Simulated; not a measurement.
# Simulated STM of Cu(111)-(2x1)-Tl surface alloy

Aim: Tersoff-Hamann images and vacuum spectra of Cu(111)-(2x1)-Tl surface alloy.

Calculated with an electronic-structure code; plane-wave DFT, PBE, built-in PAW, in the first sound run; inputs show where later runs differ.

Most raw output is cut from this account.

## Step 1: The structure

The cell holds 8 atoms: 7 Cu and 1 Tl. Its edges and angles: a = 5.105 Å, b = 2.553 Å, c = 23.761 Å, α = 90.0°, β = 90.0°, γ = 60.0°. Vacuum lies along c.

## Step 2: Relaxation

The structure is relaxed first, because levels and dipoles at a surface follow the positions of the outer atoms.

The input, input.yaml:

```yaml
crystal:
  lattice:
    - [5.1053109602, 0.0, 0.0]
    - [1.27632774, 2.2106644929, 0.0]
    - [0.0, 0.0, 23.7607034153]
  atoms:
    - { symbol: Cu, position: [0.0, 0.0, 0.357733517] }
    - { symbol: Cu, position: [0.5, 0.0, 0.357733517] }
    - { symbol: Cu, position: [0.16666667, 0.33333333, 0.4454512262] }
    - { symbol: Cu, position: [0.66666667, 0.33333333, 0.4454512262] }
    - { symbol: Cu, position: [0.33333333, 0.66666667, 0.5331689354] }
    - { symbol: Cu, position: [0.83333333, 0.66666667, 0.5331689354] }
    - { symbol: Cu, position: [0.0, 0.0, 0.6208866445] }
    - { symbol: Tl, position: [0.5, 0.0, 0.642266483] }
kpoints:
  mp_grid: { grid: [6, 12, 1] }
hamiltonian:
  xc: pbe
scf:
  occupations: { method: fermi_dirac, width: 0.1 }
  convergence: { dr2_threshold: 1.0e-08 }
efield:
  axis: 3
  dipole_correction: true
  ramp_position: 0.97
  ramp_width: 0.06
relax:
  f_tol: 0.015
  max_steps: 90
  constraints: [{ sites: [0, 1, 2, 3] }]
output:
  write_potential: true
  write_density: true
  volumetric_format: npy
```

Run with:

```sh
$ dft run input.yaml --threads 4 --pin off --max-ram 6144MiB --backend cpu --events-out ev --progress --plain --runs-dir out
```

Elapsed: 2.2 min, on 4 threads of Arm Neoverse V1, shared host; peak memory 1 GiB.

Step by step:

```
step  energy less that of the first step (eV)  largest force component (eV/Å)
   1                                   0.0000                          0.9560
   2                                  -0.1527                          0.5680
   3                                  -0.2638                          0.2550
   4                                  -0.2916                          0.0667
   5                                  -0.2937                          0.0114
   6                                  -0.2941                          0.0109
   7                                  -0.2941                          0.0056
```

The run keeps the 2 symmetry operations that it works with, so distortions that break them were not tested.

The atoms that moved most (Å):

```
atom      dx      dy      dz  length
 Tl8  -0.121   0.070   0.621   0.637
 Cu7  -0.124   0.071  -0.097   0.173
 Cu5   0.012  -0.007   0.056   0.058
 Cu6  -0.012   0.007  -0.035   0.038
```

This step gave:

| Item | Value |
| --- | --- |
| energy at zero smearing | -57817.9646 eV |
| work function, upper face | 3.659 eV |
| work function, lower face | 4.846 eV |
| dipole along the normal | 0.07404 e·Å |
| step between the vacuum levels | -1.187 eV |

The relaxation took 7 steps and lowered the energy by 0.29 eV; the largest force on the free atoms ends at 0.0056 eV/Å.

The work function of the upper face is 3.66 eV.

## Step 3: Band densities for the images

This step: plane-wave DFT, PBE, built-in PAW; Tersoff-Hamann images.

In the Tersoff-Hamann model the current follows the density of the states between the Fermi level and the bias, at the tip's place. That density is a faint tail, so the mesh is dense, empty bands are added and converged tightly, and narrow windows give the spectrum.

The input, input.yaml:

```yaml
crystal:
  lattice:
    - [5.1053109602, 0.0, 0.0]
    - [1.27632774, 2.2106644929, 0.0]
    - [0.0, 0.0, 23.7607034153]
  atoms:
    - { symbol: Cu, position: [0.0, 0.0, 0.357733517] }
    - { symbol: Cu, position: [0.5, 0.0, 0.357733517] }
    - { symbol: Cu, position: [0.16666667, 0.33333333, 0.4454512262] }
    - { symbol: Cu, position: [0.66666667, 0.33333333, 0.4454512262] }
    - { symbol: Cu, position: [0.3363466366, 0.6636533634, 0.5355387295] }
    - { symbol: Cu, position: [0.8301374774, 0.6698625226, 0.5316834956] }
    - { symbol: Cu, position: [-0.0323383229, 0.0323383229, 0.6168210193] }
    - { symbol: Tl, position: [0.4684717506, 0.0315282494, 0.6684117297] }
kpoints:
  mp_grid: { grid: [12, 30, 1] }
hamiltonian:
  xc: pbe
scf:
  occupations: { method: fermi_dirac, width: 0.05 }
  convergence: { dr2_threshold: 1.0e-09 }
  n_extra_bands: 18
efield:
  axis: 3
  dipole_correction: true
  ramp_position: 0.97
  ramp_width: 0.06
output:
  band_densities:
    - { e_range: [-0.2, 0] }
    - { e_range: [-0.7, 0] }
    - { e_range: [-1.5, 0] }
    - { e_range: [0, 0.2] }
    - { e_range: [0, 0.7] }
    - { e_range: [0, 1.5] }
    - { e_range: [-2.0, -1.8] }
    - { e_range: [-1.8, -1.6] }
    - { e_range: [-1.6, -1.4] }
    - { e_range: [-1.4, -1.2] }
    - { e_range: [-1.2, -1.0] }
    - { e_range: [-1.0, -0.8] }
    - { e_range: [-0.8, -0.6] }
    - { e_range: [-0.6, -0.4] }
    - { e_range: [-0.4, -0.2] }
    - { e_range: [0.2, 0.4] }
    - { e_range: [0.4, 0.6] }
    - { e_range: [0.6, 0.8] }
    - { e_range: [0.8, 1.0] }
    - { e_range: [1.0, 1.2] }
    - { e_range: [1.2, 1.4] }
    - { e_range: [1.4, 1.6] }
    - { e_range: [1.6, 1.8] }
    - { e_range: [1.8, 2.0] }
  band_residual_tolerance: 0.0001
  dos: { projected: true, e_range: [-5, 4] }
  write_potential: true
  write_density: true
  volumetric_format: npy
```

Elapsed: 4.1 min, on 4 threads; peak memory 4.1 GiB.

Numbers from this step:

- energy at zero smearing: -57817.9787 eV
- work function, upper face: 3.634 eV
- work function, lower face: 4.840 eV
- dipole along the normal: 0.07524 e·Å
- decay constant at -0.2 V: 1.017 Å⁻¹
- decay constant at -0.7 V: 1.063 Å⁻¹
- decay constant at -1.5 V: 1.106 Å⁻¹
- decay constant at +0.2 V: 1.023 Å⁻¹
- decay constant at +0.7 V: 1.004 Å⁻¹
- decay constant at +1.5 V: 0.8207 Å⁻¹
- step between the vacuum levels: -1.206 eV

Tip height over the top atom over a1 and a2. Constant current at the density 1.402e-05 e/Å^3, sample bias +0.2 V.

Values in Å, 12 rows by 16 columns, each cell a mean:
```
3.67 3.74 3.85 3.95 4.04 4.11 4.16 4.18 4.18 4.15 4.10 4.03 3.94 3.83 3.73 3.66
3.67 3.75 3.85 3.95 4.04 4.11 4.16 4.18 4.18 4.15 4.10 4.03 3.94 3.83 3.73 3.66
3.67 3.75 3.85 3.95 4.04 4.11 4.15 4.18 4.18 4.15 4.10 4.03 3.94 3.84 3.73 3.67
3.68 3.75 3.85 3.95 4.04 4.11 4.15 4.18 4.17 4.15 4.10 4.03 3.94 3.84 3.74 3.67
3.68 3.75 3.85 3.96 4.04 4.11 4.15 4.17 4.17 4.15 4.10 4.03 3.94 3.84 3.74 3.67
3.68 3.75 3.86 3.96 4.04 4.11 4.15 4.17 4.17 4.15 4.10 4.03 3.94 3.83 3.74 3.67
3.68 3.76 3.86 3.96 4.05 4.11 4.15 4.18 4.17 4.15 4.10 4.02 3.93 3.83 3.73 3.67
3.68 3.75 3.86 3.96 4.05 4.11 4.16 4.18 4.17 4.15 4.10 4.02 3.93 3.83 3.73 3.67
3.67 3.75 3.86 3.96 4.05 4.11 4.16 4.18 4.18 4.15 4.10 4.02 3.93 3.83 3.73 3.66
3.67 3.75 3.86 3.96 4.05 4.11 4.16 4.18 4.18 4.15 4.10 4.02 3.93 3.83 3.73 3.66
3.67 3.75 3.85 3.96 4.05 4.11 4.16 4.18 4.18 4.15 4.10 4.03 3.93 3.83 3.72 3.66
3.67 3.75 3.85 3.95 4.04 4.11 4.16 4.18 4.18 4.15 4.10 4.03 3.94 3.83 3.73 3.66
```
Columns: a1 from 0 to 0.944; rows upwards: a2 from 0 to 0.944.

Tip height over the top atom over a1 and a2. Constant current at the density 9.182e-04 e/Å^3, sample bias +0.7 V.

Ten even steps from '0' (1.80 Å) to '9' (2.79 Å):
```
013568899999865310
013567899999875310
013467899999875310
013567899999875320
013567899998875420
123567899998875421
123567899998865421
124567899998765321
124578899998765321
124578899988765321
124578899998764310
124578999998764310
024578999998764310
024578999998764210
013578999998764210
013578999998764210
013578999998864310
013568999999865310
```
Columns: a1 from 0 to 0.944; rows upwards: a2 from 0 to 0.944.

Tip height over the top atom over a1 and a2. Constant current at the density 2.937e-04 e/Å^3, sample bias +1.5 V.

Values in Å, 12 rows by 16 columns, each cell a mean:
```
3.80 3.84 3.90 3.97 4.03 4.08 4.11 4.13 4.13 4.11 4.08 4.03 3.96 3.90 3.84 3.80
3.80 3.84 3.90 3.96 4.02 4.08 4.11 4.13 4.13 4.11 4.08 4.03 3.96 3.90 3.84 3.80
3.80 3.84 3.90 3.96 4.02 4.07 4.11 4.13 4.13 4.11 4.08 4.03 3.97 3.90 3.84 3.80
3.81 3.84 3.90 3.97 4.02 4.07 4.11 4.13 4.13 4.11 4.07 4.03 3.97 3.90 3.84 3.80
3.81 3.85 3.90 3.97 4.03 4.07 4.11 4.13 4.13 4.11 4.07 4.02 3.96 3.90 3.84 3.81
3.81 3.85 3.91 3.97 4.03 4.08 4.11 4.13 4.12 4.11 4.07 4.02 3.96 3.90 3.84 3.81
3.81 3.85 3.91 3.97 4.03 4.08 4.11 4.13 4.12 4.10 4.07 4.02 3.96 3.90 3.84 3.80
3.81 3.85 3.91 3.97 4.03 4.08 4.11 4.13 4.13 4.11 4.07 4.02 3.96 3.89 3.84 3.80
3.80 3.85 3.91 3.97 4.03 4.08 4.12 4.13 4.13 4.11 4.07 4.02 3.96 3.89 3.83 3.80
3.80 3.84 3.91 3.97 4.03 4.08 4.12 4.13 4.13 4.11 4.07 4.02 3.96 3.89 3.83 3.80
3.80 3.84 3.90 3.97 4.03 4.08 4.12 4.13 4.13 4.11 4.07 4.02 3.96 3.89 3.83 3.80
3.80 3.84 3.90 3.97 4.03 4.08 4.12 4.13 4.13 4.11 4.08 4.02 3.96 3.89 3.83 3.80
```
Columns: a1 from 0 to 0.944; rows upwards: a2 from 0 to 0.944.

Tip height over the top atom over a1 and a2. Constant current at the density 2.090e-04 e/Å^3, sample bias -0.2 V.

Ten even steps from '0' (1.95 Å) to '9' (2.76 Å):
```
013467899998764210
013467899998764310
013467899998865310
013467899998765310
013467899998765310
013567889998765310
023567889998765310
123567889988764310
123567899988764310
123568899988764310
024578899988754210
023578999988754210
023578999998754210
013578999998754200
013578999998754200
013568999998764200
013568999998764200
013568999998764210
```
Columns: a1 from 0 to 0.944; rows upwards: a2 from 0 to 0.944.

Density over a1 and a2. Constant height 4 Å over the top atom, sample bias +0.7 V.

Ten even steps from '0' (3.03 × 1e-5 e/Å³) to '9' (6.94 × 1e-5 e/Å³):
```
001346899998642100
001346799998643100
001346799998643100
001346799998643100
001346789997643100
001346789987643100
001346789987643100
001346789987643100
001346789987643100
001346799987642100
001346899987642100
001356899987642100
001356899987642100
001356899987642100
001346899997642100
001346899997642100
001346899997642100
001346899998642100
```
Columns: a1 from 0 to 0.944; rows upwards: a2 from 0 to 0.944.

Local density of states 4 A over the top atom against energy, zero at the Fermi level; values in e/(Å³ eV):

```
energy (eV)  mean over the cell  over Tl (atom 8)  over Cu (atom 7)
      -1.90              6.7e-6            9.2e-6            4.4e-6
      -1.70              1.0e-5            1.6e-5            5.2e-6
      -1.50              1.3e-5            1.9e-5            8.3e-6
      -1.30              1.7e-5            2.6e-5            9.2e-6
      -1.10              1.9e-5            2.6e-5            1.2e-5
      -0.90              2.5e-5            3.8e-5            1.3e-5
      -0.70              2.9e-5            4.3e-5            1.6e-5
      -0.50              2.6e-5            3.5e-5            1.7e-5
      -0.30              3.9e-5            5.3e-5            2.6e-5
      -0.10              5.4e-5            7.1e-5            3.8e-5
       0.10              7.0e-5            1.0e-4            3.8e-5
       0.30              6.5e-5            9.1e-5            4.0e-5
       0.50              7.9e-5            1.0e-4            5.5e-5
       0.70              4.6e-5            6.7e-5            2.6e-5
       0.90              1.8e-4            2.2e-4            1.4e-4
       1.10              2.3e-4            3.1e-4            1.7e-4
       1.30              7.2e-4            8.7e-4            5.7e-4
       1.50              4.2e-4            5.2e-4            3.3e-4
       1.70              1.8e-4            2.2e-4            1.3e-4
       1.90              4.8e-4            5.8e-4            3.9e-4
```

States from 0 to 0.7 eV. Table of planar mean of the window's density by height over the top atom:

```
height over the top atom (Å)  planar mean of the window's density (e/Å³)
                        1.50                                     0.00525
                        1.75                                     0.00353
                        2.00                                     0.00230
                        2.25                                     0.00146
                        2.50                                      9.2e-4
                        2.75                                      5.7e-4
                        3.00                                      3.5e-4
                        3.25                                      2.2e-4
                        3.50                                      1.3e-4
                        3.75                                      8.1e-5
                        4.00                                      4.9e-5
                        4.25                                      3.0e-5
                        4.50                                      1.8e-5
                        4.75                                      1.1e-5
                        5.00                                      6.4e-6
                        5.25                                      3.8e-6
                        5.50                                      2.3e-6
                        5.75                                      1.4e-6
                        6.00                                      8.1e-7
                        6.25                                      4.9e-7
                        6.50                                      2.9e-7
```

Projected DOS per atom over height of the atomic layer and energy from the Fermi level. Layers: Cu2 Cu2 Cu2 Cu Tl from below.

Ten even steps from '0' (0.04 states/eV) to '9' (5.06 states/eV), each cell a mean:
```
00000
00000
00000
00000
00000
00001
00001
00000
00001
00000
00000
00000
00000
87510
86750
74790
97690
45690
34460
25420
13210
02100
```
Columns: height of the atomic layer (Å) from 8.5 to 15.9 (not evenly spaced); rows upwards: energy from the Fermi level (eV) from -4.97 to 3.92.

Band density in the ca plane at fractional y = 0.000, with atoms of Cu and Tl within 0.2 Å of it.

Ten steps, logarithmic in the rise over the least value, from '0' (0.00 × 1e-2 Å⁻³) to '9' (9.45 × 1e-2 Å⁻³), each cell a mean:
```
35688422333333333236884321100000000000000000
34444222333333333333543322110000000000000000
33332223333333333323333322111000000000000000
23332223444333333222233332221000000000000000
23333223343333333222232233322100000000000000
33466323333333322222222222332100000000000000
34699522333322222222222333332110000000000000
34688422333322222222222333232110000000000000
33344322333322233222221232332100000000000000
23333223333322343222222223322100000000000000
23333233343332333222222222221100000000000000
33333223343332333223323222211000000000000000
34466323333333333233443322110000000000000000
45699522333333333235875321110000000000000000
```
Columns run along c (16.0 Å, from fractional 0.31 to 0.98 of the cell), rows up along a (5.1 Å). Atoms in or near the plane, at fractional coordinates: Cu at (0.36, 0.00), Cu at (0.36, 0.50), Cu at (0.62, 0.97), Tl at (0.67, 0.47).

Band density in the ca plane at fractional y = 0.000, with atoms of Cu and Tl within 0.2 Å of it.

Ten steps, logarithmic in the rise over the least value, from '0' (0.00 Å⁻³) to '9' (0.35 Å⁻³), each cell a mean:
```
34588422222222222236985322100000000000000000
23354222222222332234553322110000000000000000
23333222333223333223333322210000000000000000
23333222333223333222333333221000000000000000
23343222333223333222233333321100000000000000
34476322333222332222222333332100000000000000
34699522222222222222222443332100000000000000
34688422222222222222222443332100000000000000
33454222222222233222222333332100000000000000
23333222333222333222232233322100000000000000
23333222333222333222333333221000000000000000
23343222333222333223333322211000000000000000
33476322233222232234543322110000000000000000
34699522222222222236985322100000000000000000
```
Columns run along c (16.0 Å, from fractional 0.31 to 0.98 of the cell), rows up along a (5.1 Å). Atoms in or near the plane, at fractional coordinates: Cu at (0.36, 0.00), Cu at (0.36, 0.50), Cu at (0.62, 0.97), Tl at (0.67, 0.47).

Band density in the ca plane at fractional y = 0.000, with atoms of Cu and Tl within 0.2 Å of it.

Values in units of 1e-1 Å⁻³, 8 rows by 16 columns, each cell a mean:
```
0.4 4.5 0.2 0.2 0.2 0.2 0.2 3.9 0.5 0.1 0.0 0.0 0.0 0.0 0.0 0.0
0.2 0.3 0.2 0.3 0.2 0.4 0.2 0.3 0.2 0.1 0.0 0.0 0.0 0.0 0.0 0.0
0.2 0.6 0.2 0.3 0.2 0.3 0.2 0.2 0.2 0.3 0.1 0.0 0.0 0.0 0.0 0.0
0.6 8.1 0.2 0.2 0.2 0.2 0.1 0.2 0.2 0.3 0.1 0.0 0.0 0.0 0.0 0.0
0.4 4.5 0.2 0.2 0.1 0.2 0.2 0.1 0.3 0.3 0.1 0.0 0.0 0.0 0.0 0.0
0.2 0.3 0.2 0.3 0.2 0.4 0.2 0.2 0.2 0.3 0.1 0.0 0.0 0.0 0.0 0.0
0.2 0.6 0.2 0.3 0.2 0.3 0.2 0.3 0.2 0.1 0.0 0.0 0.0 0.0 0.0 0.0
0.6 8.1 0.2 0.2 0.1 0.2 0.2 3.3 0.4 0.1 0.0 0.0 0.0 0.0 0.0 0.0
```
Columns run along c (16.0 Å, from fractional 0.31 to 0.98 of the cell), rows up along a (5.1 Å). Atoms in or near the plane, at fractional coordinates: Cu at (0.36, 0.00), Cu at (0.36, 0.50), Cu at (0.62, 0.97), Tl at (0.67, 0.47).

By hand: a state at energy E under a flat barrier decays with κ = 0.512 √(barrier in eV) Å⁻¹. For the window at +0.2 V the mean barrier is 3.63 − (+0.10) = 3.53 eV, so κ = 0.96 Å⁻¹ for states at the zone centre; the fit gives 1.02 Å⁻¹. It is larger, as for states with momentum along the surface, which decay faster.

Over the biases and setpoints the corrugation runs from 0.32 to 1.1 Å.

[end of part 1 of 2]

[Logs are printed without paths, hosts, clocks, repeated set-up lines and the standing remarks that a program may print on its own settings, such as how far it seeks lower states.]

[Hosts, paths, dates, database ids (printed as entryN), source tags and the programs' standing remarks are cut or masked in the printed files.]
